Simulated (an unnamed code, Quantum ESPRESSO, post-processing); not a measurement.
# Thickness dependence of 1T-CaF2, part 3 of 7

What does each added layer of 1T-CaF2 bring in screening, and what does it do to the gap?

Quantum ESPRESSO 7.5; plane-wave DFT, LDA, GBRV ultrasoft pseudopotentials; geometry by the unnamed code with PAW datasets.

So far. Step 3 (Self-consistent run, 1 layer: no field): The run needed 12 iterations to bring the estimated error under 1e-09 Ry; the largest force on any atom, held or free, is 0.49 eV/Å. Step 6 (Electrostatic potential, 1 layer): The slope in the vacuum is 0.100 eV/Å for an applied 0.10 V/Å, as it should be.

## 7. Bands along a path, 1 layer: no field

A bands run reads the converged density and follows the path given under K_POINTS.

The input, n1.f0.bands.in:

```
&control
  prefix = 'n1.f0.bands'
  outdir = './out'
  pseudo_dir = './pseudo'
  calculation = 'bands'
  tefield = .true.
  dipfield = .true.
/
&system
  ibrav = 0
  nat = 3
  ntyp = 2
  ecutwfc = 40
  ecutrho = 200
  occupations = 'smearing'
  smearing = 'fd'
  degauss = 0.004
  edir = 3
  emaxpos = 0.97
  eopreg = 0.04
  eamp = 0.0
  nbnd = 16
/
&electrons
  conv_thr = 1e-07
  mixing_beta = 0.4
  electron_maxstep = 120
  mixing_mode = 'local-TF'
/
ATOMIC_SPECIES
  F   18.9984  f_lda_v1.4.uspp.F.UPF
  Ca  40.0780  ca_lda_v1.uspp.F.UPF
CELL_PARAMETERS angstrom
  3.60698204679805 0.00000000000000 0.00000000000000
  -1.80349102339902 3.12373808352150 -0.00000000000000
  0.00000000000000 -0.00000000000000 18.83794522950000
ATOMIC_POSITIONS crystal
  F   0.666666666667 0.333333333333 0.449188265228
  Ca  -0.000000000000 -0.000000000000 0.499999992395
  F   0.333333333333 0.666666666667 0.550811742377
K_POINTS crystal_b
4
  0.0000000000 0.0000000000 0.0000000000 12
  0.5000000000 0.0000000000 0.0000000000 12
  0.3333333333 0.3333333333 0.0000000000 12
  0.0000000000 0.0000000000 0.0000000000 1
```

Command:

```
$ cp -r out/n1.f0.save out/n1.f0.bands.save
$ cp out/n1.f0.xml out/n1.f0.bands.xml
$ OMP_NUM_THREADS=1 mpirun -n 4 pw.x -nk 4 -in n1.f0.bands.in > n1.f0.bands.out
```

The program printed:

```text
[banner, memory and clock lines left out]
Program PWSCF v.7.5 starts

          URL

     Presently no symmetry can be used with electric field

     Atomic positions and unit cell read from directory:
     ./out/n1.f0.bands.save/

     G-vector sticks info

     bravais-lattice index     =            0
     lattice parameter (alat)  =       6.8162  a.u.
     unit-cell volume          =    1432.3486 (a.u.)^3
     number of atoms/cell      =            3
     number of atomic types    =            2
     number of electrons       =        24.00
     number of Kohn-Sham states=           16
     kinetic-energy cutoff     =      40.0000  Ry
     charge density cutoff     =     200.0000  Ry
     Exchange-correlation= SLA  PZ   NOGX NOGC
                           (   1   1   0   0   0   0   0)

     celldm(1)=   6.816208  celldm(2)=   0.000000  celldm(3)=   0.000000
     celldm(4)=   0.000000  celldm(5)=   0.000000  celldm(6)=   0.000000

     crystal axes: (cart. coord. in units of alat)
               a(1) = (   1.000000   0.000000   0.000000 )
               a(2) = (  -0.500000   0.866025  -0.000000 )
               a(3) = (   0.000000  -0.000000   5.222633 )

     reciprocal axes: (cart. coord. in units 2 pi/alat)
               b(1) = (  1.000000  0.577350  0.000000 )
               b(2) = ( -0.000000  1.154701  0.000000 )
               b(3) = ( -0.000000  0.000000  0.191474 )

     PseudoPot. # 1 for F  read from file:
     ./pseudo/f_lda_v1.4.uspp.F.UPF
     Pseudo is Ultrasoft, Zval =  7.0
     Generated by new atomic code, or converted to UPF format
     Using radial grid of  799 points,  4 beta functions with:
                l(1) =   0
                l(2) =   0
                l(3) =   1
                l(4) =   1
     Q(r) pseudized with  8 coefficients,  rinner =    0.950   0.950   0.950

     PseudoPot. # 2 for Ca read from file:
     ./pseudo/ca_lda_v1.uspp.F.UPF
     Pseudo is Ultrasoft + core correction, Zval = 10.0
     Generated by new atomic code, or converted to UPF format
     Using radial grid of  845 points,  6 beta functions with:
                l(1) =   0
                l(2) =   0
                l(3) =   1
                l(4) =   1
                l(5) =   2
                l(6) =   2
     Q(r) pseudized with  8 coefficients,  rinner =    1.500   1.500   1.500
                                                       1.500   1.500

     atomic species   valence    mass     pseudopotential
     F                 7.00    18.99840     F ( 1.00)
     Ca               10.00    40.07800     Ca( 1.00)

     No symmetry found

   Cartesian axes

     site n.     atom                  positions (alat units)
         1        F      tau(   1) = (   0.5000000   0.2886751   2.3459457  )
         2        Ca     tau(   2) = (   0.0000000  -0.0000000   2.6113167  )
         3        F      tau(   3) = (  -0.0000000   0.5773503   2.8766879  )

     number of k points=    37  Fermi-Dirac smearing, width (Ry)=  0.0040
                       cart. coord. in units 2pi/alat
        k(    1) = (   0.0000000   0.0000000   0.0000000), wk =   0.0540541
        k(    2) = (   0.0416667   0.0240563   0.0000000), wk =   0.0540541
        k(    3) = (   0.0833333   0.0481125   0.0000000), wk =   0.0540541
        k(    4) = (   0.1250000   0.0721688   0.0000000), wk =   0.0540541
        k(    5) = (   0.1666667   0.0962250   0.0000000), wk =   0.0540541
        k(    6) = (   0.2083333   0.1202813   0.0000000), wk =   0.0540541
        k(    7) = (   0.2500000   0.1443376   0.0000000), wk =   0.0540541
        k(    8) = (   0.2916667   0.1683938   0.0000000), wk =   0.0540541
        k(    9) = (   0.3333333   0.1924501   0.0000000), wk =   0.0540541
        k(   10) = (   0.3750000   0.2165064   0.0000000), wk =   0.0540541
        k(   11) = (   0.4166667   0.2405626   0.0000000), wk =   0.0540541
        k(   12) = (   0.4583333   0.2646189   0.0000000), wk =   0.0540541
        k(   13) = (   0.5000000   0.2886751   0.0000000), wk =   0.0540541
        k(   14) = (   0.4861111   0.3127314   0.0000000), wk =   0.0540541
        k(   15) = (   0.4722222   0.3367877   0.0000000), wk =   0.0540541
        k(   16) = (   0.4583333   0.3608439   0.0000000), wk =   0.0540541
        k(   17) = (   0.4444444   0.3849002   0.0000000), wk =   0.0540541
        k(   18) = (   0.4305556   0.4089564   0.0000000), wk =   0.0540541
        k(   19) = (   0.4166667   0.4330127   0.0000000), wk =   0.0540541
        k(   20) = (   0.4027778   0.4570690   0.0000000), wk =   0.0540541
        k(   21) = (   0.3888889   0.4811252   0.0000000), wk =   0.0540541
        k(   22) = (   0.3750000   0.5051815   0.0000000), wk =   0.0540541
        k(   23) = (   0.3611111   0.5292377   0.0000000), wk =   0.0540541
        k(   24) = (   0.3472222   0.5532940   0.0000000), wk =   0.0540541
        k(   25) = (   0.3333333   0.5773503   0.0000000), wk =   0.0540541
        k(   26) = (   0.3055556   0.5292377   0.0000000), wk =   0.0540541
        k(   27) = (   0.2777778   0.4811252   0.0000000), wk =   0.0540541
        k(   28) = (   0.2500000   0.4330127   0.0000000), wk =   0.0540541
        k(   29) = (   0.2222222   0.3849002   0.0000000), wk =   0.0540541
        k(   30) = (   0.1944444   0.3367877   0.0000000), wk =   0.0540541
        k(   31) = (   0.1666667   0.2886751   0.0000000), wk =   0.0540541
        k(   32) = (   0.1388889   0.2405626   0.0000000), wk =   0.0540541
        k(   33) = (   0.1111111   0.1924501   0.0000000), wk =   0.0540541
        k(   34) = (   0.0833333   0.1443376   0.0000000), wk =   0.0540541
        k(   35) = (   0.0555556   0.0962250   0.0000000), wk =   0.0540541
        k(   36) = (   0.0277778   0.0481125   0.0000000), wk =   0.0540541
        k(   37) = (   0.0000000   0.0000000   0.0000000), wk =   0.0540541

     Dense  grid:    68537 G-vectors     FFT dimensions: (  32,  32, 162)

     Smooth grid:    48989 G-vectors     FFT dimensions: (  27,  27, 144)

     The potential is recalculated from file :
     ./out/n1.f0.bands.save/charge-density

     negative rho (up, down):  2.499E-04 0.000E+00

     Adding external electric field

     Computed dipole along edir(3) :
        Dipole                0.0000 Ry au,          0.0000 Debye
        Dipole field          0.0000 Ry au,

        Potential amp.       -0.0000 Ry
        Total length         34.1746 bohr

     Starting wfcs are   18 randomized atomic wfcs

     Band Structure Calculation
     Davidson diagonalization with overlap

     ethr =  4.17E-10,  avg # of iterations = 34.4

     End of band structure calculation

          k = 0.0000 0.0000 0.0000 (  6083 PWs)   bands (ev):

   -42.3139 -25.8373 -25.7202 -23.4478 -23.4478 -23.0919  -8.2097  -8.2097
    -8.0434  -7.0518  -7.0414  -7.0414   0.1898   1.4953   2.1087   2.3993

          k = 0.0417 0.0241 0.0000 (  6071 PWs)   bands (ev):

   -42.3131 -25.8334 -25.7344 -23.4494 -23.4333 -23.0990  -8.2081  -8.2023
    -8.0406  -7.0578  -7.0469  -7.0429   0.2265   1.5103   2.1358   2.3794

          k = 0.0833 0.0481 0.0000 (  6084 PWs)   bands (ev):

   -42.3106 -25.8227 -25.7740 -23.4541 -23.3925 -23.1191  -8.2029  -8.1803
    -8.0335  -7.1020  -7.0631  -7.0195   0.3339   1.5530   2.2167   2.3323

          k = 0.1250 0.0722 0.0000 (  6092 PWs)   bands (ev):

   -42.3067 -25.8421 -25.7974 -23.4616 -23.3357 -23.1463  -8.1933  -8.1448
    -8.0264  -7.1641  -7.0893  -6.9858   0.5034   1.6158   2.2853   2.3509

          k = 0.1667 0.0962 0.0000 (  6090 PWs)   bands (ev):

   -42.3015 -25.9168 -25.7732 -23.4713 -23.2931 -23.1555  -8.1804  -8.0978
    -8.0244  -7.2282  -7.1239  -6.9483   0.7224   1.6809   2.2710   2.5359

          k = 0.2083 0.1203 0.0000 (  6134 PWs)   bands (ev):

   -42.2955 -26.0003 -25.7418 -23.4826 -23.3119 -23.1042  -8.1731  -8.0414
    -8.0272  -7.2765  -7.1656  -6.9143   0.9745   1.7222   2.3217   2.7091

          k = 0.2500 0.1443 0.0000 (  6120 PWs)   bands (ev):

   -42.2891 -26.0847 -25.7065 -23.4946 -23.3652 -23.0225  -8.1941  -8.0166
    -7.9781  -7.2967  -7.2125  -6.8900   1.2401   1.7290   2.4426   2.8225

          k = 0.2917 0.1684 0.0000 (  6128 PWs)   bands (ev):

   -42.2826 -26.1645 -25.6694 -23.5066 -23.4270 -22.9385  -8.2521  -7.9799
    -7.9107  -7.2881  -7.2631  -6.8802   1.4920   1.7180   2.5986   2.9392

          k = 0.3333 0.1925 0.0000 (  6138 PWs)   bands (ev):

   -42.2766 -26.2351 -25.6332 -23.5177 -23.4880 -22.8619  -8.3281  -7.9269
    -7.8418  -7.3159  -7.2586  -6.8870   1.6471   1.7594   2.7607   3.0512

          k = 0.3750 0.2165 0.0000 (  6140 PWs)   bands (ev):

   -42.2714 -26.2934 -25.6005 -23.5424 -23.5272 -22.7978  -8.4029  -7.8691
    -7.7740  -7.3697  -7.2177  -6.9096   1.6431   1.8990   2.9424   3.1503

          k = 0.4167 0.2406 0.0000 (  6140 PWs)   bands (ev):

   -42.2674 -26.3367 -25.5744 -23.5853 -23.5345 -22.7498  -8.4639  -7.8165
    -7.7101  -7.4227  -7.1729  -6.9441   1.6246   1.9925   3.1464   3.2283

          k = 0.4583 0.2646 0.0000 (  6136 PWs)   bands (ev):

   -42.2649 -26.3634 -25.5575 -23.6128 -23.5391 -22.7201  -8.5034  -7.7792
    -7.6555  -7.4702  -7.1312  -6.9822   1.6111   2.0389   3.2783   3.3256

          k = 0.5000 0.2887 0.0000 (  6130 PWs)   bands (ev):

   -42.2641 -26.3724 -25.5517 -23.6223 -23.5407 -22.7101  -8.5169  -7.7656
    -7.6294  -7.4939  -7.1099  -7.0029   1.6062   2.0526   3.2956   3.4007

          k = 0.4861 0.3127 0.0000 (  6142 PWs)   bands (ev):

   -42.2640 -26.3697 -25.5578 -23.6220 -23.5347 -22.7133  -8.5125  -7.7763
    -7.6168  -7.5009  -7.1086  -7.0036   1.6122   2.0526   3.2734   3.4053

          k = 0.4722 0.3368 0.0000 (  6138 PWs)   bands (ev):

   -42.2637 -26.3619 -25.5758 -23.6213 -23.5172 -22.7229  -8.4993  -7.8005
    -7.5864  -7.5212  -7.1049  -7.0058   1.6300   2.0526   3.2121   3.4191

          k = 0.4583 0.3608 0.0000 (  6124 PWs)   bands (ev):

   -42.2633 -26.3490 -25.6047 -23.6201 -23.4892 -22.7386  -8.4777  -7.8287
    -7.5531  -7.5478  -7.1002  -7.0095   1.6591   2.0527   3.1234   3.4416

          k = 0.4444 0.3849 0.0000 (  6142 PWs)   bands (ev):

   -42.2627 -26.3311 -25.6427 -23.6185 -23.4524 -22.7601  -8.4484  -7.8567
    -7.5946  -7.5056  -7.0956  -7.0152   1.6986   2.0527   3.0191   3.4721

          k = 0.4306 0.4090 0.0000 (  6134 PWs)   bands (ev):

   -42.2620 -26.3085 -25.6879 -23.6165 -23.4086 -22.7870  -8.4122  -7.8825
    -7.6432  -7.4616  -7.0922  -7.0229   1.7474   2.0528   2.9081   3.5096

          k = 0.4167 0.4330 0.0000 (  6141 PWs)   bands (ev):

   -42.2612 -26.2814 -25.7383 -23.6144 -23.3599 -22.8187  -8.3701  -7.9054
    -7.6970  -7.4166  -7.0908  -7.0331   1.8040   2.0529   2.7964   3.5527

          k = 0.4028 0.4571 0.0000 (  6139 PWs)   bands (ev):

   -42.2604 -26.2503 -25.7920 -23.6122 -23.3082 -22.8544  -8.3236  -7.9248
    -7.7536  -7.3714  -7.0917  -7.0460   1.8669   2.0532   2.6878   3.6000

          k = 0.3889 0.4811 0.0000 (  6125 PWs)   bands (ev):

   -42.2596 -26.2154 -25.8470 -23.6100 -23.2553 -22.8933  -8.2743  -7.9405
    -7.8109  -7.3263  -7.0951  -7.0618   1.9340   2.0545   2.5845   3.6494

          k = 0.3750 0.5052 0.0000 (  6127 PWs)   bands (ev):

   -42.2589 -26.1775 -25.9018 -23.6080 -23.2029 -22.9345  -8.2246  -7.9526
    -7.8665  -7.2818  -7.1010  -7.0805   2.0000   2.0606   2.4876   3.6991

          k = 0.3611 0.5292 0.0000 (  6143 PWs)   bands (ev):

   -42.2584 -26.1370 -25.9549 -23.6064 -23.1523 -22.9770  -8.1780  -7.9612
    -7.9167  -7.2383  -7.1095  -7.1018   2.0372   2.0976   2.3978   3.7469

          k = 0.3472 0.5533 0.0000 (  6145 PWs)   bands (ev):

   -42.2580 -26.0946 -26.0050 -23.6054 -23.1049 -23.0197  -8.1412  -7.9665
    -7.9549  -7.1976  -7.1240  -7.1202   2.0434   2.1663   2.3150   3.7905

          k = 0.3333 0.5774 0.0000 (  6141 PWs)   bands (ev):

   -42.2579 -26.0511 -26.0511 -23.6050 -23.0615 -23.0615  -8.1265  -7.9690
    -7.9690  -7.1733  -7.1330  -7.1330   2.0443   2.2391   2.2391   3.8278

          k = 0.3056 0.5292 0.0000 (  6131 PWs)   bands (ev):

   -42.2585 -26.1279 -25.9641 -23.6065 -23.1381 -22.9906  -8.1623  -7.9684
    -7.9281  -7.2179  -7.1632  -7.0660   2.0411   2.1064   2.3785   3.7602

          k = 0.2778 0.4811 0.0000 (  6105 PWs)   bands (ev):

   -42.2605 -26.1801 -25.8831 -23.6099 -23.1992 -22.9445  -8.2049  -7.9664
    -7.8779  -7.2716  -7.1967  -6.9948   1.9970   2.0268   2.4972   3.6737

          k = 0.2500 0.4330 0.0000 (  6127 PWs)   bands (ev):

   -42.2641 -26.2046 -25.8156 -23.6113 -23.2410 -22.9264  -8.2213  -7.9721
    -7.8543  -7.3108  -7.2307  -6.9351   1.9094   1.9865   2.5849   3.5282

          k = 0.2222 0.3849 0.0000 (  6127 PWs)   bands (ev):

   -42.2692 -26.2005 -25.7676 -23.6046 -23.2640 -22.9367  -8.2072  -7.9930
    -7.8621  -7.3242  -7.2624  -6.8912   1.8434   1.8950   2.6388   3.2892

          k = 0.1944 0.3368 0.0000 (  6113 PWs)   bands (ev):

   -42.2756 -26.1692 -25.7419 -23.5857 -23.2705 -22.9744  -8.1676  -8.0297
    -7.8964  -7.3088  -7.2888  -6.8670   1.7262   1.7987   2.6661   2.9876

          k = 0.1667 0.2887 0.0000 (  6111 PWs)   bands (ev):

   -42.2829 -26.1137 -25.7373 -23.5559 -23.2625 -23.0358  -8.1143  -8.0750
    -7.9484  -7.3033  -7.2708  -6.8647   1.4781   1.7723   2.6757   2.6926

          k = 0.1389 0.2406 0.0000 (  6111 PWs)   bands (ev):

   -42.2905 -26.0394 -25.7493 -23.5219 -23.2405 -23.1154  -8.1199  -8.0645
    -8.0091  -7.2947  -7.2199  -6.8834   1.1809   1.7529   2.4553   2.6642

          k = 0.1111 0.1925 0.0000 (  6095 PWs)   bands (ev):

   -42.2979 -25.9540 -25.7710 -23.4920 -23.2063 -23.2055  -8.1572  -8.0709
    -8.0334  -7.2546  -7.1657  -6.9189   0.8762   1.7165   2.3136   2.6166

          k = 0.0833 0.1443 0.0000 (  6073 PWs)   bands (ev):

   -42.3044 -25.8673 -25.7956 -23.4705 -23.2959 -23.1657  -8.1838  -8.1267
    -8.0252  -7.1885  -7.1159  -6.9636   0.5999   1.6480   2.2801   2.4305

          k = 0.0556 0.0962 0.0000 (  6071 PWs)   bands (ev):

   -42.3095 -25.8174 -25.7914 -23.4571 -23.3744 -23.1279  -8.1998  -8.1712
    -8.0311  -7.1165  -7.0763  -7.0073   0.3802   1.5709   2.2525   2.3181

          k = 0.0278 0.0481 0.0000 (  6071 PWs)   bands (ev):

   -42.3128 -25.8321 -25.7390 -23.4500 -23.4285 -23.1014  -8.2075  -8.1998
    -8.0397  -7.0617  -7.0514  -7.0388   0.2387   1.5152   2.1448   2.3734

          k = 0.0000 0.0000 0.0000 (  6083 PWs)   bands (ev):

   -42.3139 -25.8373 -25.7202 -23.4478 -23.4478 -23.0919  -8.2097  -8.2097
    -8.0434  -7.0518  -7.0414  -7.0414   0.1898   1.4953   2.1087   2.3993

     XML data file, pseudopotentials, collected wavefunctions

```

Read from the output:

- dipole along the normal: 0 e·Å
- valence top, on the run's zero: -6.865 eV
- conduction bottom, on the run's zero: 0.1898 eV
- gap by band count: 7.054 eV

Band numbers count within the set of bands kept for display. Electronic bands along the path, in eV, zero at the highest filled level of the SCF mesh; v1 is the highest filled band, c1 the lowest empty one:

| point | v4 | v3 | v2 | v1 |
| --- | --- | --- | --- | --- |
| Γ | -1.18 | -0.19 | -0.18 | -0.18 |
| halfway | -1.11 | -0.43 | -0.35 | -0.03 |
| M | -0.76 | -0.63 | -0.25 | -0.14 |
| halfway | -0.83 | -0.55 | -0.23 | -0.17 |
| K | -1.10 | -0.31 | -0.27 | -0.27 |
| halfway | -1.08 | -0.44 | -0.41 | 0.00 |
| Γ | -1.18 | -0.19 | -0.18 | -0.18 |

The electronic bands as a text plot (rows in eV):

```
    0.0 |        ********                       **********
   -0.1 |    ****        ****               ****          **
   -0.2 |****                *********    **                *****
   -0.2 |   *****          ***************                ****
   -0.3 |    **  *       **             ******          ****
   -0.4 |      **********              *  ********  ******
   -0.4 |         ******             **       **********
   -0.5 |               *           *
   -0.6 |                ****     **
   -0.7 |                    *****
   -0.7 |                     ****
   -0.8 |                  ***    *
   -0.9 |                **        **
   -0.9 |               ********     *
   -1.0 |             ***       ***   *     ********
   -1.1 |           ****           ****** **        **
   -1.1 |   **********                  ************  ********
   -1.2 |***   ***                                  ******    ***
   -1.3 |    **                         ****      ************
   -1.3 |***********                  **    ******        *******
   -1.4 |           **               *
   -1.5 |             **           **
   -1.5 |               *         *
   -1.6 |                *********
         Γ                   M           K                      Γ
```

## 8. Polarisability from the dipole between 0 and 0.1 V/A, 1 layer

Read from the output:

| Property | Result |
| --- | --- |
| change of slope in the vacuum | 0.10000 eV/Å |
| polarisability a cell | 1.871 Å³ |
| sheet polarisability 4πα/A | 2.086 Å |

Change of the potential energy, second field less first against z:

| z (Å) | change of the potential energy, second field less first (eV) |
| --- | --- |
| 0.0 | -0.418 |
| 0.5 | -0.787 |
| 1.0 | -0.737 |
| 1.5 | -0.687 |
| 2.0 | -0.637 |
| 2.5 | -0.587 |
| 3.0 | -0.537 |
| 3.5 | -0.487 |
| 4.0 | -0.437 |
| 4.5 | -0.387 |
| 5.0 | -0.337 |
| 5.5 | -0.287 |
| 6.0 | -0.237 |
| 6.5 | -0.188 |
| 7.0 | -0.140 |
| 7.5 | -0.0958 |
| 8.0 | -0.0610 |
| 8.5 | -0.0349 |
| 9.0 | -0.0147 |
| 9.5 | 0.00281 |
| 10.0 | 0.0206 |
| 10.5 | 0.0430 |
| 11.0 | 0.0712 |
| 11.5 | 0.110 |
| 12.0 | 0.156 |
| 12.5 | 0.204 |
| 13.0 | 0.254 |
| 13.5 | 0.304 |
| 14.0 | 0.354 |
| 14.5 | 0.404 |
| 15.0 | 0.454 |
| 15.5 | 0.504 |
| 16.0 | 0.554 |
| 16.5 | 0.604 |
| 17.0 | 0.654 |
| 17.5 | 0.704 |
| 18.0 | 0.754 |
| 18.5 | 0.299 |

(Continued in part 4 of 7.)

[Logs are printed without paths, hosts, clocks, repeated set-up lines and the standing remarks that a program may print on its own settings, such as how far it seeks lower states.]

[Hosts, paths, dates, database ids (printed as entryN), source tags and the programs' standing remarks are cut or masked in the printed files.]

[Maps of the electrostatic potential energy from the unnamed code leave out the sawtooth potential of an applied field or a dipole correction, so their vacuum need not be flat; planar profiles and work functions include it.]
